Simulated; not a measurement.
# Photoemission of C(111) with CH2Cl on 25 % of the top atoms and H on the rest

What would XPS and angle-resolved spectra of C(111) with CH2Cl on 25 % of the top atoms and H on the rest look like?

Main program and level: unnamed code; DFT, PBE, plane-wave PAW, default files, scalar-relativistic.

## Step 1: The starting structure

The cell holds 35 atoms: 1 Cl, 9 H and 25 C. Cell: a = 5.044 Å, b = 5.044 Å, c = 21.808 Å, α = 90.0°, β = 90.0°, γ = 60.0°. It derives from C. How the cell was made: terminated face; group: CH2Cl; share of top atoms: 0.25; rest: H; oxygen in back bonds: 0; lower face: H. Regions: ad, 7 atoms (1 C, 1 Cl and 5 H); L1, 4 atoms (4 C); L2, 4 atoms (4 C); L3, 4 atoms (4 C); mid, 4 atoms (4 C); rest, 12 atoms (8 C and 4 H). Vacuum lies along c.

## Step 2: Layer-resolved bands, DOS and potential

This is the main run. States are solved along the surface zone's path and weighed by where they lie along the normal, since photoemission sees the top layers. The cell holds 4 small cells, so the bands are unfolded.

input.yaml

```yaml
crystal:
  lattice:
    - [5.044499777, 0.0, 0.0]
    - [2.5222498885, 4.3686649563, 0.0]
    - [0.0, 0.0, 21.8081889229]
  atoms:
    - { symbol: Cl, position: [-0.1404691211, 0.2861224371, 0.7141849574] }
    - { symbol: H, position: [0.9028735724, -0.1571013552, 0.6746081394] }
    - { symbol: H, position: [0.252342632, 0.8374895584, 0.6747196097] }
    - { symbol: C, position: [0.015214724, -0.0318408627, 0.6594370082] }
    - { symbol: H, position: [0.4958055064, 0.0076721475, 0.633708681] }
    - { symbol: H, position: [0.0084924726, 0.4921164154, 0.6328907433] }
    - { symbol: H, position: [0.4998468397, 0.4917526114, 0.6329115695] }
    - { symbol: C, position: [-0.0009610058, 0.0019151412, 0.587072572] }
    - { symbol: C, position: [0.4993935081, 0.0010468204, 0.583120343] }
    - { symbol: C, position: [0.0015162877, 0.4994013923, 0.5827133601] }
    - { symbol: C, position: [0.4991993476, 0.4992901718, 0.5827243896] }
    - { symbol: C, position: [0.8334307088, 0.333180057, 0.5615469036] }
    - { symbol: C, position: [0.3334048636, 0.3331832154, 0.5598657897] }
    - { symbol: C, position: [0.8333185524, 0.8340746732, 0.5615501132] }
    - { symbol: C, position: [0.3325698597, 0.8340073752, 0.5615609143] }
    - { symbol: C, position: [0.8342248466, 0.3315396111, 0.4901660118] }
    - { symbol: C, position: [0.3334838621, 0.33302759, 0.4894427906] }
    - { symbol: C, position: [0.833904432, 0.8343997124, 0.4901897533] }
    - { symbol: C, position: [0.3316708082, 0.8343421241, 0.490193213] }
    - { symbol: C, position: [0.1665419147, 0.166500466, 0.4662207544] }
    - { symbol: C, position: [0.6669393812, 0.1665226999, 0.4662146901] }
    - { symbol: C, position: [0.1665049438, 0.6669377484, 0.4663041634] }
    - { symbol: C, position: [0.6666633908, 0.6666438924, 0.4668363743] }
    - { symbol: C, position: [0.166666667, 0.166666667, 0.395486857] }
    - { symbol: C, position: [0.666666667, 0.166666667, 0.395486857] }
    - { symbol: C, position: [0.166666667, 0.666666667, 0.395486857] }
    - { symbol: C, position: [0.666666667, 0.666666667, 0.395486857] }
    - { symbol: C, position: [0.0, 0.0, 0.371878657] }
    - { symbol: C, position: [0.5, 0.0, 0.371878657] }
    - { symbol: C, position: [0.0, 0.5, 0.371878657] }
    - { symbol: C, position: [0.5, 0.5, 0.371878657] }
    - { symbol: H, position: [0.0, 0.0, 0.320980345] }
    - { symbol: H, position: [0.5, 0.0, 0.320980345] }
    - { symbol: H, position: [0.0, 0.5, 0.320980345] }
    - { symbol: H, position: [0.5, 0.5, 0.320980345] }
kpoints:
  mp_grid: { grid: [6, 6, 1] }
scf:
  occupations: { method: fermi_dirac, width: 0.02 }
  n_extra_bands: 25
hamiltonian:
  xc: pbe
  pseudopotentials: { kind: paw }
output:
  forces: true
  write_potential: true
  volumetric_format: []
  dos:
    projected:
      site_lists:
        adsorbate: [3, 0, 1, 2, 4, 5, 6]
        layer_1: [7, 8, 9, 10]
        layer_2: [11, 12, 13, 14]
        layer_3: [15, 16, 17, 18]
        middle: [19, 20, 21, 22]
        other_layers: [23, 24, 25, 26, 27, 28, 29, 30, 31, 32, 33, 34]
    de: 0.05
    e_range: [-30, 12]
    method: { smearing: { sigma: 0.12, scheme: gaussian } }
  eigenstates:
    kpoints:
      - [0.33333333, -0.33333333, 0.0]
      - [0.25, -0.375, 0.0]
      - [0.16666667, -0.41666667, 0.0]
      - [0.08333333, -0.45833333, 0.0]
      - [0.0, 0.5, 0.0]
      - [-0.08333333, 0.45833333, 0.0]
      # [... 29 more points ...]
      - [0.25, 0.5, 0.0]
      - [0.29166667, -0.41666667, 0.0]
    e_range: [-8.0, 6.0]
    unfold:
      supercell_matrix: [[2, 0, 0], [0, 2, 0], [0, 0, 1]]
      layers:
        axis: 3
        edges: [0.137563, 0.42336, 0.42346, 0.576161, 0.576261, 0.8976]
efield:
  axis: 3
  dipole_correction: true
```

The run is started by

```console
> dft run input.yaml --threads 4 --pin off --max-ram 11264MiB --backend cpu --events-out ev --progress --plain --runs-dir out
```

Numbers of over 12 decimals in the logs are rounded to 6 here.

The log of the run:

```text
scf.n_extra_bands = 25 over 58 filled bands (N_el = 116.0): the run solves 83 bands
Engine: dft, aarch64-unknown-linux-gnu
Pseudopotentials: kind: paw
Pseudopotential: Cl, paw, valence charge 7, recommended cutoff 420 eV (normal), Cl.paw
Pseudopotential: H, paw, valence charge 1, recommended cutoff 420 eV (normal), H.paw
Pseudopotential: C, paw, valence charge 4, recommended cutoff 420 eV (normal), C.paw
Functional definition: PBE
  parameter kappa = 0.804
  parameter beta = 0.066725
  exchange = pbe_x(kappa = kappa, mu = beta*pi^2/3)
  correlation = pbe_c(beta = beta)
Crystal: 35 atoms, lattice volume = 480.603 Å³
Basis set: ecut = 420 eV, 9499 PW (Γ), exchange–correlation on 72×72×300 points (8 copies of the dense FFT grid, shifted against one another)
Bands: 83, of which v1, the nominal top of the filled ones, is band 58 counted from 1 (57 counted from 0)
Symmetry: 1 space group operations
Space group: P1 (ITA 1), of the structure as read, at distance tolerance 7.8e-5 Å
k-points: 20 of 36 (time reversal used)
Non-local potential: Cl, projectors of the file, l = 0: 2, l = 1: 2, l = 2: 2
Non-local potential: H, projectors of the file, l = 0: 2, l = 1: 1
Non-local potential: C, projectors of the file, l = 0: 2, l = 1: 2, l = 2: 1
PAW form: soft (Blöchl's): semilocal exchange-correlation on the pseudo side does not see the compensation charge
PAW one-centre angular grid: Cl, 110 points (default); XC on 64 Gauss nodes
PAW one-centre angular grid: H, 110 points (default); XC on 64 Gauss nodes
PAW one-centre angular grid: C, 110 points (default); XC on 64 Gauss nodes
Initial density: superposition of atomic densities (neutral atoms: chi_scale 0, normalization atom), corrected by the library's trained network
Initial wavefunctions: pseudopotential atomic-orbital guess
Functional: x = pbe(κ = 0.804, μ = 0.219515), c = pbe(β = 0.066725)
SCF iter   1: F=—  HF=-7495.032036 eV  |F-HF|=—  |Δ(HF+E_count)|=         —  Δρ=3.54e-3  dr2=2.53e-1  ethr=1.77e-3  p=-0.095 e·Å  D=-3.58e-2 V/Å  ΔV_dip=0.78 eV  dr2_dipole=2.48e-4  V_vac-E_F(+/−)=3.66/2.89 eV  ⟨swp⟩=15.3  Hψ=13203  notcnv=0  defer=208
efield: sawtooth ramp at fractional position 0.9676 (placed from the atoms, in the widest stretch of the axis that holds none; the zero of the levels goes with the place), width 0.1000; the density the first Hamiltonian is built on has a dipole p = -0.095 e·Å; the dipole correction subtracts the counter field D = -3.58e-2 V/Å, which shifts the + side's vacuum level by +0.78 eV against the − side's; the planar-averaged density in the ramp window peaks in size at 1.6e-4 e/Å³
preconditioner: auto → Resta (q_TF=auto, 2.153 Å⁻¹)  ε∞=2.5  [insulator: Δε(μ)=3.331 eV  Ē_g=15.141 eV  σ=0.020 eV  W_gap=1.00  n_scr=80 (ndim 8)  ℏωp=18.2 eV  f_vac=0.529  D(μ)=0.00/eV (n_scr^D=0)  ε∞_Penn≈2.5  vacuum switching on, ρ_ref=1.7e-2 e/Å³]
SCF iter   2: F=—  HF=-7494.981894 eV  |F-HF|=—  |Δ(HF+E_count)|=   5.01e-2  Δρ=2.56e-3  dr2=2.39e-2  ethr=2.18e-4  p=-0.110 e·Å  D=-4.14e-2 V/Å  ΔV_dip=0.90 eV  dr2_dipole=2.53e-7  V_vac-E_F(+/−)=3.41/2.51 eV  ⟨swp⟩=3.1  Hψ=2618  notcnv=0  defer=395
SCF iter   3: F=—  HF=-7494.981357 eV  |F-HF|=—  |Δ(HF+E_count)|=   5.36e-4  Δρ=1.10e-3  dr2=4.75e-3  ethr=2.06e-5  p=-0.127 e·Å  D=-4.78e-2 V/Å  ΔV_dip=1.04 eV  dr2_dipole=2.68e-6  V_vac-E_F(+/−)=3.42/2.38 eV  ⟨swp⟩=3.2  Hψ=2369  notcnv=0  defer=396
SCF iter   4: F=—  HF=-7494.981984 eV  |F-HF|=—  |Δ(HF+E_count)|=   6.26e-4  Δρ=2.23e-4  dr2=2.31e-4  ethr=4.09e-6  p=-0.141 e·Å  D=-5.30e-2 V/Å  ΔV_dip=1.16 eV  dr2_dipole=1.40e-6  V_vac-E_F(+/−)=3.41/2.26 eV  ⟨swp⟩=3.9  Hψ=2516  notcnv=0  defer=396
SCF iter   5: F=—  HF=-7494.981982 eV  |F-HF|=—  |Δ(HF+E_count)|=   2.11e-6  Δρ=7.40e-5  dr2=2.16e-5  ethr=1.99e-7  p=-0.141 e·Å  D=-5.30e-2 V/Å  ΔV_dip=1.15 eV  dr2_dipole=1.15e-6  V_vac-E_F(+/−)=3.40/2.25 eV  ⟨swp⟩=2.2  Hψ=2419  notcnv=0  defer=396
SCF iter   6: F=—  HF=-7494.981827 eV  |F-HF|=—  |Δ(HF+E_count)|=   1.55e-4  Δρ=1.99e-5  dr2=2.14e-6  ethr=1.86e-8  p=-0.141 e·Å  D=-5.32e-2 V/Å  ΔV_dip=1.16 eV  dr2_dipole=2.46e-7  V_vac-E_F(+/−)=3.41/2.25 eV  ⟨swp⟩=2.0  Hψ=2694  notcnv=0  defer=396
SCF iter   7: F=—  HF=-7494.981829 eV  |F-HF|=—  |Δ(HF+E_count)|=   1.46e-6  Δρ=5.13e-6  dr2=2.18e-7  ethr=1.85e-9  p=-0.141 e·Å  D=-5.31e-2 V/Å  ΔV_dip=1.16 eV  dr2_dipole=6.84e-8  V_vac-E_F(+/−)=3.41/2.25 eV  ⟨swp⟩=2.6  Hψ=2488  notcnv=0  defer=396
SCF iter   8: F=-7494.981829 eV  HF=-7494.981829 eV  |F-HF|=7.54e-9  |Δ(HF+E_count)|=   8.08e-8  Δρ=1.86e-6  dr2=2.04e-8  ethr=8.62e-11  p=-0.141 e·Å  D=-5.32e-2 V/Å  ΔV_dip=1.16 eV  dr2_dipole=4.24e-9  V_vac-E_F(+/−)=3.41/2.25 eV  ⟨swp⟩=32.1  Hψ=19507  notcnv=0
SCF 1 converged in 8 iterations: F = -7494.981829 eV  dr2 = 2.04e-8
  greatest PAW one-centre occupation: 0.908 electrons in one spin orbital (limit 2), on the Cl atom at site 0 (counted from 0), in its partial waves of l = 0
NSCF: frozen V_eff on 37 k-points
efield: sawtooth ramp at fractional position 0.9676 (kept from the solve that this one continues, or follows in the run), width 0.1000; the density the first Hamiltonian is built on has a dipole p = -0.141 e·Å; the dipole correction subtracts the counter field D = -5.32e-2 V/Å, which shifts the + side's vacuum level by +1.16 eV against the − side's; the planar-averaged density in the ramp window peaks in size at 3.4e-6 e/Å³
WARN: The output density's exchange-correlation potential varies sharply where the density is thin. Do not read a vacuum level from v_tot or v_xc, or from such a field of the output density. On a cell that repeats whose density bears no net charge and no dipole along the vacuum's axis use v_es (v_loc + v_h of the components); under efield.dipole_correction with no amplitude use v_es + v_field, which holds any externa [...]
SCF converged after 8 iterations
Free energy (F): -7494.981829 eV
Harris-Foulkes:  -7494.981829 eV  (|F-HF|=7.54e-9)
Internal energy: -7494.981829 eV  (E = F + TS)
E sigma→0 (E₀):  -7494.981829 eV
Fermi energy:    3.020271 eV
Dipole field:    D = -0.053113 V/Å  (p = -0.141066 e·Å, saw-weighted, corrected)
Work function:   Φ+ = 3.4078 eV   Φ− = 2.2496 eV
Levels:          The Fermi level and band energies are counted from a zero that moves with the ramp; work functions are not
--- Per-component energies (eV) ---
  E_band       = -779.274600
  E_kinetic    = 2587.090012
  E_local      = -82978.819000  (includes V_loc(G=0)·N_el)
  E_nonlocal   = 711.439558
  E_hartree    = 40404.306597
  E_xc         = -1404.155043
  E_vxc        = -1735.521880  (∫ρ·V_xc dr)
  E_paw        = -3144.964801  (= ΣΔE_a)
  E_vpaw       = -169.783834  (= ΣTr[D̂ρ^β])
  E_aug_tail   = -0.012081  (compensation charges beyond the density's cutoff)
  E_efield     = 0.003746  (sawtooth field / dipole correction)
  E_vefield    = -2.273236  (∫n·V_field dr)
  E_ewald      = 36330.129184
  E_smearing   = -0.000000  (= −TS)
  E_closure    = 0.000000  (closes the sum)
  Σ components = -7494.981829   (vs F -7494.981829, Δ=0.00e0)
--- Forces (eV/Å), atoms counted from 1 ---
  atom   1  Cl    -0.00190059    -0.00386714    -0.00507926
  atom   2  H      0.00355062     0.00300225     0.00107785
  atom   3  H      0.00028933     0.00568897     0.00060703
  atom   4  C     -0.00021801    -0.01356610    -0.00320406
  atom   5  H      0.00025583    -0.00085222    -0.00194928
  atom   6  H      0.00232625     0.00301409     0.00487885
  atom   7  H     -0.00233324     0.00286569     0.00471526
  atom   8  C     -0.00008573    -0.00358811     0.00256817
  atom   9  C     -0.00018568     0.00025763     0.00038621
  atom  10  C     -0.00105396    -0.00140740    -0.00213829
  atom  11  C      0.00010721    -0.00025950    -0.00247366
  atom  12  C      0.00034306     0.00272915     0.00007291
  atom  13  C     -0.00000513    -0.00032279     0.00035834
  atom  14  C     -0.00152546     0.00256663     0.00087743
  atom  15  C      0.00069379     0.00289514     0.00037926
  atom  16  C      0.00146722     0.00104575     0.00018041
  atom  17  C     -0.00015808     0.00118258     0.00013316
  atom  18  C      0.00099938    -0.00114892    -0.00055164
  atom  19  C     -0.00015213     0.00111105    -0.00012713
  atom  20  C     -0.00054145     0.00009275    -0.00063419
  atom  21  C     -0.00089086    -0.00001627     0.00147674
  atom  22  C      0.00141078    -0.00062335    -0.00147674
  atom  23  C     -0.00041944    -0.00015583    -0.00006520
  atom  24  C     -0.05870171    -0.03607252    -0.95607417
  atom  25  C      0.05870927    -0.03483007    -0.95832506
  atom  26  C     -0.00112465     0.06884738    -0.92465569
  atom  27  C     -0.00068258     0.00271386    -0.72565433
  atom  28  C      0.00007593     0.00050484     0.71803753
  atom  29  C     -0.00008747    -0.00035491     0.79846694
  atom  30  C      0.00029799    -0.00066583     0.80376140
  atom  31  C     -0.00028610    -0.00060537     0.80348646
  atom  32  H     -0.00001470    -0.00072248     0.10559480
  atom  33  H      0.00002334    -0.00333215     0.11149050
  atom  34  H     -0.00238464     0.00188126     0.11179995
  atom  35  H      0.00220171     0.00201796     0.11181878
  max |Σ_I F_I| component: 2.41e-4 eV/Å
--- Band table (eV; the first three rows and the last of 20) ---
  k-point 0: bands = [... 54 lower, 0.4919, 0.5087, 1.5489, 1.5588, 4.4723, 4.8068, 5.5250, 6.0843, ... 21 higher]
  k-point 1: bands = [... 54 lower, 0.1993, 0.3340, 0.8387, 1.2994, 4.6319, 4.7552, 5.7341, 6.2715, ... 21 higher]
  k-point 2: bands = [... 54 lower, -0.7678, -0.5262, 0.1413, 0.6457, 4.7378, 5.1193, 6.0084, 6.5936, ... 21 higher]
  k-point 19: bands = [... 54 lower, -0.3381, -0.2346, -0.1398, -0.1221, 4.8491, 5.8680, 5.8759, 6.7145, ... 21 higher]
```

Run time: 2.4 min. Hardware: 4 threads of Arm Neoverse V2, shared host; peak memory 2 GiB.

Reading the cycles: dr2 is the Hartree energy of the density residual (eV), the measure of convergence; HF is the Harris–Foulkes estimate of the energy, which meets the free energy F at convergence.

Numbers from this step:

```
free energy                                                         : -7494.9818 eV
Fermi energy                                                        : 3.020 eV
symmetry operations                                                 : 1
gap on the k-mesh                                                   : 2.914 eV
zero of energy                                                      : valence-band maximum
share of occupied states in no projected shell                      : 0.0037 of the occupied states in the window
ionisation potential, upper face                                    : 4.870 eV
upper vacuum level less the lowest empty level (Kohn–Sham affinity) : 1.956 eV
ionisation potential, lower face                                    : 3.710 eV
```

A(k,E), total over k along the path and E. Zero: valence-band maximum.

Ten even steps from '_' (0.01 eV⁻¹) to '@' (3.52 eV⁻¹), each cell a mean:
```
------::..::**********%%%%%%**==----++======++++==::::------
....::----..::==----==++**++======++==::--====--====--::....
......__::::..::==----......::--==++====--::--==--..........
..________::--..::------------==--::::----::..__________....
____________..::..::----------::....--..____________________
______________..--....::::::....::::________________________
________________..--====----====::..________________________
______________________..::....______________________________
____________________________________________________________
____________________________________________________________
____________________________________________________________
______________________--++==..______________________________
__________________..==++--==++--..__________________________
______________..--==**%%@@@@**++==::________________________
__________..--::--++**++++==++**--++==..____________________
______..::--..::==++++**==****====::--**==::....____________
......::--::::**++++**--::::==****====--==******++::........
____::::....========::......::--==++::----::::--==++--::____
::--::::--++++++====__________::====++--::------::::--==--::
%%**++--==++====++--::......::::--====++++==::::--::..--++%%
==--::--====::==--......::......--::--::::++****++**++--====
::::::------==--..______________..--::::::::----====****--::
```
Columns: k along the path (Å⁻¹) from 0 to 3.93; rows upwards: E (eV) from -6.24 to 7.16.

A(k,E), top over k along the path and E. Zero: valence-band maximum.

Ten even steps from '0' (0.01 eV⁻¹) to '9' (0.84 eV⁻¹), each cell a mean:
```
333235997667776546876689754433
445653357556665467533444444444
443222444663224666653223222333
321001356335665355321111112234
123221002663235631012110122211
000000000135664110000122210000
332222222345555433222222222233
000000000000000000000000000000
000000000000000000000000000000
000000000000000000000000000000
000000000000000000000000000000
000000000001320000000000000000
000000000022222100000000000000
000000012257885321000000000000
000001222454234534310000000000
123344234543234443354221122221
555565687765445777767888765555
112211333332222333243333443211
333335543200000133433333212443
665444444322222334445432332346
654444343222332233333566676556
443344532122222223333455657754
```
Columns: k along the path (Å⁻¹) from 0 to 3.93; rows upwards: E (eV) from -6.24 to 7.16.

A(k,E), middle over k along the path and E. Zero: valence-band maximum.

Ten even steps from '_' (0.00 eV⁻¹) to '@' (1.49 eV⁻¹), each cell a mean:
```
::::....__..--++**++**@@@@@@**::....::::--------::::..::::::
____......____......::--==--------::....::------++==::..____
______________________________....::----::::++**==..________
____________________________________....::::....____________
____________________________________________________________
____________________________________________________________
____________________________________________________________
____________________________________________________________
____________________________________________________________
____________________________________________________________
____________________________________________________________
____________________..==##++..______________________________
__________________::****--++**==..__________________________
______________::==++####@@%%##**++::________________________
__________..------**++++##++++**==**++..____________________
________::--..::++++**@@##@@%%++==::==##++::..______________
______::::....++++++##--..::++##**----::==####**++::________
____::::____++++==**--______::==++##::--::::::--==**==::____
::--::::::++**++++**__________====++##--::::--::..::======::
@@##++--==++==--**--..........::--====**##==::::::::..::++@@
----::--==--::====............__--::::::--**####++==----==--
..::::------====::______________..==..::::::::::====++++::..
```
Columns: k along the path (Å⁻¹) from 0 to 3.93; rows upwards: E (eV) from -6.24 to 7.16.

[end of part 1 of 3]

[Logs are printed without paths, hosts, clocks, repeated set-up lines and the standing remarks that a program may print on its own settings, such as how far it seeks lower states.]

[Hosts, paths, dates, database ids (printed as entryN), source tags and the programs' standing remarks are cut or masked in the printed files.]

[Maps of the electrostatic potential energy from the program leave out the sawtooth potential of an applied field or a dipole correction, so their vacuum need not be flat; work functions include it.]
